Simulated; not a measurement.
**(MgO)2(LiF)1 [001] superlattice, started as rocksalt type: phonons and vibrational spectra**

Wanted: phonon frequencies of (MgO)2(LiF)1 [001] superlattice, started as rocksalt type and what follows from them.

Main program and level: unnamed code; DFT LDA, scalar-relativistic, plane waves, PAW.

The structure was built from a prototype and need not be the compound's stable phase.

## (1) Set-up

Symmetry: I4/mmm, No. 139, tetragonal system. The conventional cell has a = 2.934 Å, b = 2.934 Å, c = 12.450 Å, α = 90.00°, β = 90.00°, γ = 90.00°. Nearest to F lie 2 Mg at 2.07 to 2.08 Å and 4 Li at 2.08 Å. Nearest to Li lie 2 O at 2.07 to 2.08 Å and 4 F at 2.08 Å. Mg has 5 O at 2.07 to 2.08 Å and 1 F at 2.07 Å nearest. Nearest to O lie 1 Li at 2.07 Å and 5 Mg at 2.07 to 2.08 Å. Farther neighbours and most contacts between anions are not listed.

As a file:

```cif
data_structure
_symmetry_space_group_name_H-M 'I4/mmm'
_symmetry_Int_Tables_number 139
_cell_length_a 2.9345
_cell_length_b 2.9345
_cell_length_c 12.4500
_cell_angle_alpha 90.000
_cell_angle_beta 90.000
_cell_angle_gamma 90.000
_cell_volume 107.21
loop_
_atom_site_label
_atom_site_type_symbol
_atom_site_symmetry_multiplicity
_atom_site_Wyckoff_symbol
_atom_site_fract_x
_atom_site_fract_y
_atom_site_fract_z
_atom_site_occupancy
F1 F 2 b 0.50000 0.50000 0.00000 1
Li1 Li 2 a 0.00000 0.00000 0.00000 1
Mg1 Mg 4 e 0.00000 0.00000 0.66667 1
O1 O 4 e 0.50000 0.50000 0.66667 1
```

## (2) Relaxation

Harmonic phonons are second derivatives at a point where the forces vanish, and they are wanted at zero stress, so atoms and cell are relaxed first.

Contents of input.yaml:

```yaml
crystal:
  lattice:
    - [2.075, 2.075, 0.0]
    - [-2.075, 2.075, 0.0]
    - [2.075, 0.0, 6.225]
  atoms:
    - { symbol: F, position: [0.166667, 0.833333, 0.666667] }
    - { symbol: Li, position: [0.666667, 0.333333, 0.666667] }
    - { symbol: Mg, position: [0.0, 0.0, 0.0] }
    - { symbol: Mg, position: [0.333333, 0.666667, 0.333333] }
    - { symbol: O, position: [0.5, 0.5, 0.0] }
    - { symbol: O, position: [0.833333, 0.166667, 0.333333] }
kpoints:
  mp_grid: { grid: [8, 8, 8] }
hamiltonian:
  xc: lda
scf:
  occupations: { method: gaussian, width: 0.02 }
output:
  forces: true
  stress: true
  eigenvalues: true
relax:
  adjacent_minimum: "off"
  f_tol: 0.005
  max_steps: 80
  cell: { stress_tol: 0.05 }
```

Launch:

```console
> dft run input.yaml --threads 8 --pin off --max-ram 14336MiB --backend cpu --events-out ev --progress --plain --runs-dir out
```

Numbers of over 12 decimals in the logs are rounded to 6 here.

What it wrote:

```text
Warning: the atoms were moved onto the symmetric positions of the space group found under crystal.symmetry.tolerance 1.0e-5 (fractional; no operation is sought that the atoms, as they stand in a round, miss by more than twice it, and no atom is moved by as much as it), and the run uses the moved positions. Before a round's move an operation carried an atom to 5.87e-6 Å from where it should land, the largest such dist [...]
Engine: dft, x86_64-unknown-linux-gnu
Pseudopotentials: kind: paw
Pseudopotential: F, paw, valence charge 7, recommended cutoff 420 eV (normal), F.paw
Pseudopotential: Li, paw, valence charge 3, recommended cutoff 420 eV (normal), Li.paw
Pseudopotential: Mg, paw, valence charge 10, recommended cutoff 420 eV (normal), Mg.paw
Pseudopotential: O, paw, valence charge 6, recommended cutoff 420 eV (normal), O.paw
Functional definition: SPW92
  exchange = slater_x
  correlation = pw_c
Crystal: 6 atoms, lattice volume = 53.605 Å³
Basis set: ecut = 420 eV, 1025 PW (Γ)
Bands: 27, of which v1, the nominal top of the filled ones, is band 21 counted from 1 (20 counted from 0)
Symmetry: 16 space group operations
Space group: I4/mmm (ITA 139), of the structure as read, at distance tolerance 3.8e-5 Å
k-points: 59 of 512
Non-local potential: F, projectors of the file, l = 0: 2, l = 1: 2, l = 2: 1
Non-local potential: Li, projectors of the file, l = 0: 3, l = 1: 2, l = 2: 1
Non-local potential: Mg, projectors of the file, l = 0: 3, l = 1: 2, l = 2: 1
Non-local potential: O, projectors of the file, l = 0: 2, l = 1: 2, l = 2: 1
PAW form: soft (Blöchl's): semilocal exchange-correlation on the pseudo side does not see the compensation charge
PAW frozen core: F, regenerated for the run's functional, and the local potential with it (the file was generated under x = pbe(κ = 0.804, μ = 0.219515), c = pbe(β = 0.066725))
PAW frozen core: Mg, regenerated for the run's functional, and the local potential with it (the file was generated under x = pbe(κ = 0.804, μ = 0.219515), c = pbe(β = 0.066725))
PAW frozen core: O, regenerated for the run's functional, and the local potential with it (the file was generated under x = pbe(κ = 0.804, μ = 0.219515), c = pbe(β = 0.066725))
PAW one-centre angular grid: F, 110 points (default); XC on 64 Gauss nodes
PAW one-centre angular grid: Li, 110 points (default); XC on 64 Gauss nodes
PAW one-centre angular grid: Mg, 110 points (default); XC on 64 Gauss nodes
PAW one-centre angular grid: O, 110 points (default); XC on 64 Gauss nodes
Initial density: superposition of atomic densities (neutral atoms: chi_scale 0, normalization atom), corrected by the library's trained network
Initial wavefunctions: pseudopotential atomic-orbital guess
Functional: x = slater, c = lda
SCF iter   1: F=—  HF=-5918.616842 eV  |F-HF|=—  |Δ(HF+E_count)|=         —  Δρ=1.98e-2  dr2=1.88e-1  ethr=1.77e-3  ⟨swp⟩=6.3  Hψ=7587  notcnv=0
preconditioner: auto → none  [insulator: Δε(μ)=4.785 eV  Ē_g=16.893 eV  σ=0.020 eV  W_gap=1.00  n_scr=12 (ndim 8)  ℏωp=24.8 eV  f_vac=0.000  D(μ)=0.00/eV (n_scr^D=0)  ε∞_Penn≈3.2]
SCF iter   2: F=—  HF=-5918.553223 eV  |F-HF|=—  |Δ(HF+E_count)|=   6.36e-2  Δρ=4.71e-3  dr2=1.12e-2  ethr=4.48e-4  ⟨swp⟩=2.6  Hψ=2963  notcnv=0  defer=92
SCF iter   3: F=—  HF=-5918.548692 eV  |F-HF|=—  |Δ(HF+E_count)|=   4.53e-3  Δρ=1.29e-3  dr2=7.92e-4  ethr=2.66e-5  ⟨swp⟩=2.0  Hψ=2779  notcnv=0  defer=92
SCF iter   4: F=—  HF=-5918.548358 eV  |F-HF|=—  |Δ(HF+E_count)|=   3.34e-4  Δρ=3.46e-4  dr2=6.41e-5  ethr=1.89e-6  ⟨swp⟩=2.0  Hψ=2677  notcnv=0  defer=92
SCF iter   5: F=—  HF=-5918.548337 eV  |F-HF|=—  |Δ(HF+E_count)|=   2.16e-5  Δρ=5.12e-5  dr2=9.28e-7  ethr=1.53e-7  ⟨swp⟩=2.0  Hψ=1967  notcnv=0  defer=92
SCF iter   6: F=-5918.548337 eV  HF=-5918.548337 eV  |F-HF|=6.99e-9  |Δ(HF+E_count)|=   2.28e-7  Δρ=1.11e-5  dr2=3.79e-8  ethr=2.38e-10  ⟨swp⟩=9.5  Hψ=7304  notcnv=0
SCF 1 converged in 6 iterations: F = -5918.548337 eV  dr2 = 3.79e-8
  greatest PAW one-centre occupation: 1.000 electrons in one spin orbital (limit 2), on the Mg atom at site 3 (counted from 0), in its partial waves of l = 1
relax step   1: F+E_penalty+E_count = -5918.54833658 eV  Δ(F+E_penalty+E_count) = +0.000e0 eV  max|allowed force component| = 5.123e-1 eV/Å  Δτ_max = 0.0000 Å  P = -4.156 GPa  Ω = 53.605 Å³  (6 SCF iters, dr2 threshold 1.00e-7 eV, accepted)
Crystal: 6 atoms, lattice volume = 52.831 Å³
Basis set: ecut = 420 eV, 1017 PW (Γ)
Initial density: handed on by an earlier stage of this run
Initial wavefunctions: those handed on with the density
iter 1 solved again at ethr=7.26e-6 eV; its pass at ethr=3.10e-3 eV (dr2=3.05e-3 eV) is discarded
SCF iter   1: F=—  HF=-5918.586016 eV  |F-HF|=—  |Δ(HF+E_count)|=         —  Δρ=2.86e-3  dr2=2.98e-3  ethr=7.26e-6  ⟨swp⟩=2.0  Hψ=7922  notcnv=0
preconditioner: auto → none  [insulator: Δε(μ)=5.290 eV  Ē_g=17.164 eV  σ=0.020 eV  W_gap=1.00  n_scr=12 (ndim 8)  ℏωp=25.0 eV  f_vac=0.000  D(μ)=0.00/eV (n_scr^D=0)  ε∞_Penn≈3.1]
SCF iter   2: F=—  HF=-5918.585211 eV  |F-HF|=—  |Δ(HF+E_count)|=   8.05e-4  Δρ=1.11e-3  dr2=4.39e-4  ethr=7.09e-6  ⟨swp⟩=2.9  Hψ=2816  notcnv=0
SCF iter   3: F=—  HF=-5918.585083 eV  |F-HF|=—  |Δ(HF+E_count)|=   1.28e-4  Δρ=1.71e-4  dr2=1.34e-5  ethr=1.04e-6  ⟨swp⟩=2.5  Hψ=2765  notcnv=0
SCF iter   4: F=—  HF=-5918.585081 eV  |F-HF|=—  |Δ(HF+E_count)|=   2.14e-6  Δρ=4.79e-5  dr2=1.26e-6  ethr=3.19e-8  ⟨swp⟩=2.0  Hψ=2093  notcnv=0
iter 5 did not close the SCF: its close was put off for the readings that it lacked (scf_convergence_deferred on its scf_iter line)
SCF iter   5: F=-5918.585080 eV  HF=-5918.585080 eV  |F-HF|=2.36e-8  |Δ(HF+E_count)|=   4.26e-7  Δρ=1.22e-5  dr2=4.78e-8  ethr=3.00e-9  ⟨swp⟩=2.0  Hψ=2301  notcnv=0
SCF iter   6: F=-5918.585080 eV  HF=-5918.585080 eV  |F-HF|=3.07e-10  |Δ(HF+E_count)|=   9.26e-9  Δρ=2.31e-6  dr2=1.17e-9  ethr=1.14e-10  ⟨swp⟩=2.1  Hψ=4933  notcnv=0
SCF 2 converged in 6 iterations: F = -5918.585080 eV  dr2 = 1.17e-9
relax step   2: F+E_penalty+E_count = -5918.58508017 eV  Δ(F+E_penalty+E_count) = -3.674e-2 eV  max|allowed force component| = 1.641e-1 eV/Å  Δτ_max = 0.0237 Å  P = -2.422 GPa  Ω = 52.831 Å³  energy of the carried Pulay correction = +4.259e-3 eV  (6 SCF iters, dr2 threshold 6.00e-7 eV, accepted)
Crystal: 6 atoms, lattice volume = 51.985 Å³
Basis set: ecut = 420 eV, 985 PW (Γ)
iter 1 solved again at ethr=7.49e-6 eV; its pass at ethr=3.10e-3 eV (dr2=3.14e-3 eV) is discarded
SCF iter   1: F=—  HF=-5918.601192 eV  |F-HF|=—  |Δ(HF+E_count)|=         —  Δρ=2.34e-3  dr2=3.14e-3  ethr=7.49e-6  ⟨swp⟩=1.9  Hψ=7751  notcnv=0
[...]
SCF iter   6: F=-5918.600032 eV  HF=-5918.600032 eV  |F-HF|=3.25e-10  |Δ(HF+E_count)|=   7.16e-9  Δρ=1.81e-6  dr2=8.85e-10  ethr=8.36e-11  ⟨swp⟩=2.0  Hψ=5017  notcnv=0
SCF 3 converged in 6 iterations: F = -5918.600032 eV  dr2 = 8.85e-10
relax step   3: F+E_penalty+E_count = -5918.60003197 eV  Δ(F+E_penalty+E_count) = -1.495e-2 eV  max|allowed force component| = 1.201e-1 eV/Å  Δτ_max = 0.0138 Å  P = -0.259 GPa  Ω = 51.985 Å³  energy of the carried Pulay correction = +8.983e-3 eV  (6 SCF iters, dr2 threshold 6.00e-7 eV, accepted)
[...]
relax step   4: F+E_penalty+E_count = -5918.60165848 eV  Δ(F+E_penalty+E_count) = -1.627e-3 eV  max|allowed force component| = 3.035e-2 eV/Å  Δτ_max = 0.0065 Å  P = -0.013 GPa  Ω = 51.876 Å³  energy of the carried Pulay correction = +9.596e-3 eV  (6 SCF iters, dr2 threshold 6.00e-7 eV, accepted)
[...]
relax step   5: F+E_penalty+E_count = -5918.60183392 eV  Δ(F+E_penalty+E_count) = -1.754e-4 eV  max|allowed force component| = 2.422e-3 eV/Å  Δτ_max = 0.0018 Å  P = +0.014 GPa  Ω = 51.861 Å³  energy of the carried Pulay correction = +9.684e-3 eV  (6 SCF iters, dr2 threshold 9.02e-8 eV, accepted)
[...]
relax step   6: F+E_penalty+E_count = -5918.60182722 eV  Δ(F+E_penalty+E_count) = +6.695e-6 eV  max|allowed force component| = 1.344e-3 eV/Å  Δτ_max = 0.0003 Å  P = -0.002 GPa  Ω = 51.863 Å³  energy of the carried Pulay correction = +9.670e-3 eV  (6 SCF iters, dr2 threshold 9.24e-9 eV, accepted)
[...]
relax step   7: F+E_penalty+E_count = -5918.59346950 eV  Δ(F+E_penalty+E_count) = +8.358e-3 eV  max|allowed force component| = 1.301e-3 eV/Å  Δτ_max = 0.0000 Å  P = -0.293 GPa  Ω = 51.863 Å³  stress off target by 3.08e-1 GPa  SCF on the basis re-selected at this cell (its energy is not comparable with the rows above)  (6 SCF iters)
[...]
relax step   8: F+E_penalty+E_count = -5918.59414990 eV  Δ(F+E_penalty+E_count) = -6.804e-4 eV  max|allowed force component| = 2.265e-4 eV/Å  Δτ_max = 0.0003 Å  P = +0.003 GPa  Ω = 51.758 Å³  energy of the carried Pulay correction = +5.849e-4 eV  (6 SCF iters, dr2 threshold 2.37e-7 eV, accepted)
iter 1 solved again at ethr=2.07e-8 eV; its pass at ethr=3.10e-3 eV (dr2=8.68e-6 eV) is discarded
SCF iter   1: F=—  HF=-5918.593689 eV  |F-HF|=—  |Δ(HF+E_count)|=         —  Δρ=1.96e-5  dr2=3.01e-8  ethr=2.07e-8  ⟨swp⟩=3.7  Hψ=11912  notcnv=0
preconditioner: auto → none  [insulator: Δε(μ)=5.462 eV  Ē_g=17.366 eV  σ=0.020 eV  W_gap=1.00  n_scr=12 (ndim 8)  ℏωp=25.3 eV  f_vac=0.000  D(μ)=0.00/eV (n_scr^D=0)  ε∞_Penn≈3.1]
SCF iter   2: F=—  HF=-5918.593689 eV  |F-HF|=—  |Δ(HF+E_count)|=   5.56e-7  Δρ=8.20e-6  dr2=4.58e-9  ethr=7.18e-11  ⟨swp⟩=2.3  Hψ=2686  notcnv=0
SCF iter   3: F=—  HF=-5918.593689 eV  |F-HF|=—  |Δ(HF+E_count)|=  9.93e-10  Δρ=1.95e-6  dr2=2.38e-10  ethr=1.09e-11  ⟨swp⟩=1.0  Hψ=1593  notcnv=0
iter 4 did not close the SCF: its close was put off for the readings that it lacked (scf_convergence_deferred on its scf_iter line)
SCF iter   4: F=-5918.593689 eV  HF=-5918.593689 eV  |F-HF|=6.37e-12  |Δ(HF+E_count)|=  8.28e-11  Δρ=1.42e-7  dr2=8.00e-12  ethr=1.00e-12  ⟨swp⟩=2.0  Hψ=1952  notcnv=0
iter 5 did not close the SCF: its close was put off for the readings that it lacked (scf_convergence_deferred on its scf_iter line)
SCF iter   5: F=-5918.593689 eV  HF=-5918.593689 eV  |F-HF|=0.00e0  |Δ(HF+E_count)|=  3.64e-12  Δρ=5.13e-8  dr2=5.22e-13  ethr=1.00e-12  ⟨swp⟩=1.0  Hψ=1593  notcnv=0
iter 6 did not close the SCF: its close was put off for the readings that it lacked (scf_convergence_deferred on its scf_iter line)
SCF iter   6: F=-5918.593689 eV  HF=-5918.593689 eV  |F-HF|=2.73e-12  |Δ(HF+E_count)|=  9.09e-13  Δρ=6.79e-9  dr2=8.24e-15  ethr=1.00e-12  ⟨swp⟩=1.0  Hψ=1593  notcnv=0
iter 7 did not close the SCF: its close was put off for the readings that it lacked (scf_convergence_deferred on its scf_iter line)
SCF iter   7: F=-5918.593689 eV  HF=-5918.593689 eV  |F-HF|=1.82e-12  |Δ(HF+E_count)|=  9.09e-13  Δρ=1.39e-9  dr2=5.71e-16  ethr=1.00e-12  ⟨swp⟩=1.0  Hψ=1593  notcnv=0
SCF iter   8: F=-5918.593689 eV  HF=-5918.593689 eV  |F-HF|=1.82e-12  |Δ(HF+E_count)|=  9.09e-13  Δρ=2.09e-10  dr2=1.15e-17  ethr=1.00e-12  ⟨swp⟩=2.0  Hψ=3488  notcnv=0
SCF 9 converged in 8 iterations: F = -5918.593689 eV  dr2 = 1.15e-17
relax step   9: F+E_penalty+E_count = -5918.59368863 eV  Δ(F+E_penalty+E_count) = +4.613e-4 eV  max|allowed force component| = 1.684e-4 eV/Å  Δτ_max = 0.0000 Å  P = -0.008 GPa  Ω = 51.758 Å³  stress off target by 1.19e-2 GPa  SCF on the basis re-selected at this cell (its energy is not comparable with the rows above)  (8 SCF iters)
basis re-selected at this cell: Δ(F+E_penalty+E_count) = +4.613e-4 eV, ΔP = -0.011 GPa vs the last step (what re-selecting the basis moved, of the pressure what is left beyond the Pulay correction that the steps carried, after the strain that the cell walked since its last selection, with what the two solves' SCF thresholds leave and, on support functions, any second-order correction that the steps lacked; it is no m [...]
SCF converged after 8 iterations
Free energy (F): -5918.593689 eV
Harris-Foulkes:  -5918.593689 eV  (|F-HF|=1.82e-12)
Internal energy: -5918.593689 eV  (E = F + TS)
E sigma→0 (E₀):  -5918.593689 eV
Fermi energy:    9.462328 eV
--- Per-component energies (eV) ---
  E_band       = -705.658696
  E_kinetic    = 740.946146
  E_local      = -3995.529120  (includes V_loc(G=0)·N_el)
  E_nonlocal   = 334.260302
  E_hartree    = 1403.388922
  E_xc         = -297.834038
  E_vxc        = -384.892088  (∫ρ·V_xc dr)
  E_paw        = -1042.280989  (= ΣΔE_a)
  E_vpaw       = -207.229102  (= ΣTr[D̂ρ^β])
  E_aug_tail   = 0.007322  (compensation charges beyond the density's cutoff)
  E_ewald      = -3062.160287
  E_core_change = 0.608053  (= ΣΔE_core)
  E_smearing   = -0.000000  (= −TS)
  E_closure    = -0.000000  (closes the sum)
  Σ components = -5918.593689   (vs F -5918.593689, Δ=0.00e0)
--- Forces (eV/Å), atoms counted from 1 ---
  atom   1  F      0.00000000    -0.00000000     0.00000000
  atom   2  Li     0.00000000     0.00000000     0.00000000
  atom   3  Mg     0.00000000     0.00000000    -0.00008122
  atom   4  Mg     0.00000000     0.00000000     0.00008122
  atom   5  O      0.00000000    -0.00000000    -0.00016843
  atom   6  O      0.00000000     0.00000000     0.00016843
  max |Σ_I F_I| component: 4.34e-19 eV/Å
--- Stress (GPa, compression-positive) ---
       -0.006620       0.000000       0.000000
        0.000000      -0.006620       0.000000
        0.000000       0.000000      -0.011884
  P = ⅓ Tr σ = -0.0084 GPa (-0.084 kbar)
--- Band table (eV; the first three rows and the last of 59) ---
  k-point 0: bands = [... 17 lower, 6.0131, 6.2227, 6.7313, 6.7313, 12.1933, 16.2857, 17.0755, 17.3582, ... 2 higher]
  k-point 1: bands = [... 17 lower, 6.0207, 6.1559, 6.7226, 6.7226, 12.3138, 15.9409, 17.0024, 17.6298, ... 2 higher]
  k-point 2: bands = [... 17 lower, 6.0418, 6.0418, 6.7007, 6.7007, 12.6502, 15.3005, 16.8602, 18.0538, ... 2 higher]
  k-point 58: bands = [... 17 lower, 4.8292, 4.8292, 5.6017, 5.7765, 16.7281, 16.7281, 17.4535, 18.4247, ... 2 higher]
--- Relaxed structure (7 steps of the walk, 7 accepted, 2 SCFs on fresh bases) ---
  F+E_penalty+E_count = -5918.59368863 eV   max|allowed force component| = 1.684e-4 eV/Å   (the final SCF, on the basis selected at the relaxed cell)
  cell:  # Å, volume = 51.7585 Å³
    - [2.051036, 2.051036, 0.0]
    - [-2.051036, 2.051036, 0.0]
    - [2.051036, 0, 6.151841]
  atoms:
    - { symbol: F, position: [0.166667, 0.833333, 0.666667] }
    - { symbol: Li, position: [0.666667, 0.333333, 0.666667] }
    - { symbol: Mg, position: [0.000254173, -0.000254173, -0.000508346] }
    - { symbol: Mg, position: [0.333079, 0.666921, 0.333842] }
    - { symbol: O, position: [0.503291, 0.496709, -0.00658259] }
    - { symbol: O, position: [0.830042, 0.169958, 0.339916] }
```

Elapsed: 3.6 s, on 8 threads of AMD EPYC 9R45, shared host; peak memory 0.51 GiB.

Relaxation path:

| step | energy less that of the first step (eV) | largest force component (eV/Å) | pressure (GPa) | volume (Å³) |
| --- | --- | --- | --- | --- |
| 1 | 0.0000 | 0.5123 | -4.16 | 53.61 |
| 2 | -0.0367 | 0.1641 | -2.42 | 52.83 |
| 3 | -0.0517 | 0.1201 | -0.26 | 51.99 |
| 4 | -0.0533 | 0.0303 | -0.01 | 51.88 |
| 5 | -0.0535 | 0.0024 | 0.01 | 51.86 |
| 6 | -0.0535 | 0.0013 | 0.00 | 51.86 |
| 7* | -0.0451 | 0.0013 | -0.29 | 51.86 |
| 8 | -0.0458 | 0.0002 | 0.00 | 51.76 |
| 9* | -0.0454 | 0.0002 | -0.01 | 51.76 |

Relaxation steps marked * repeat the geometry before them on a plane-wave basis chosen anew for their cell, so energy and pressure can jump there.

The run keeps the 16 symmetry operations that it works with, so distortions that break them were not tested.

| conventional cell, symmetrised | before | after | change |
| --- | --- | --- | --- |
| a (Å) | 2.934 | 2.901 | -1.2 % |
| b (Å) | 2.934 | 2.901 | -1.2 % |
| c (Å) | 12.450 | 12.304 | -1.2 % |
| volume (Å³/atom) | 8.93 | 8.63 | -3.4 % |

The atoms that moved most (Å, as changes of fractional coordinates times the final cell):

| atom | dx | dy | dz | length |
| --- | --- | --- | --- | --- |
| O6 | 0.000 | 0.000 | 0.040 | 0.040 |
| O5 | 0.000 | 0.000 | -0.040 | 0.040 |

Numbers from this step:

```
pressure           : -0.008375 GPa
gap on the k-mesh  : 5.462 eV
volume per atom    : 8.626 Å³
direct gap on mesh : 5.462 eV
```

In this step the volume went from 8.93 to 8.63 Å³/atom.

(Part 1 of 3 ends here.)

[Logs are printed without paths, hosts, clocks, repeated set-up lines and the standing remarks that a program may print on its own settings, such as how far it seeks lower states.]

[Hosts, paths, dates, database ids (printed as entryN), source tags and the programs' standing remarks are cut or masked in the printed files.]
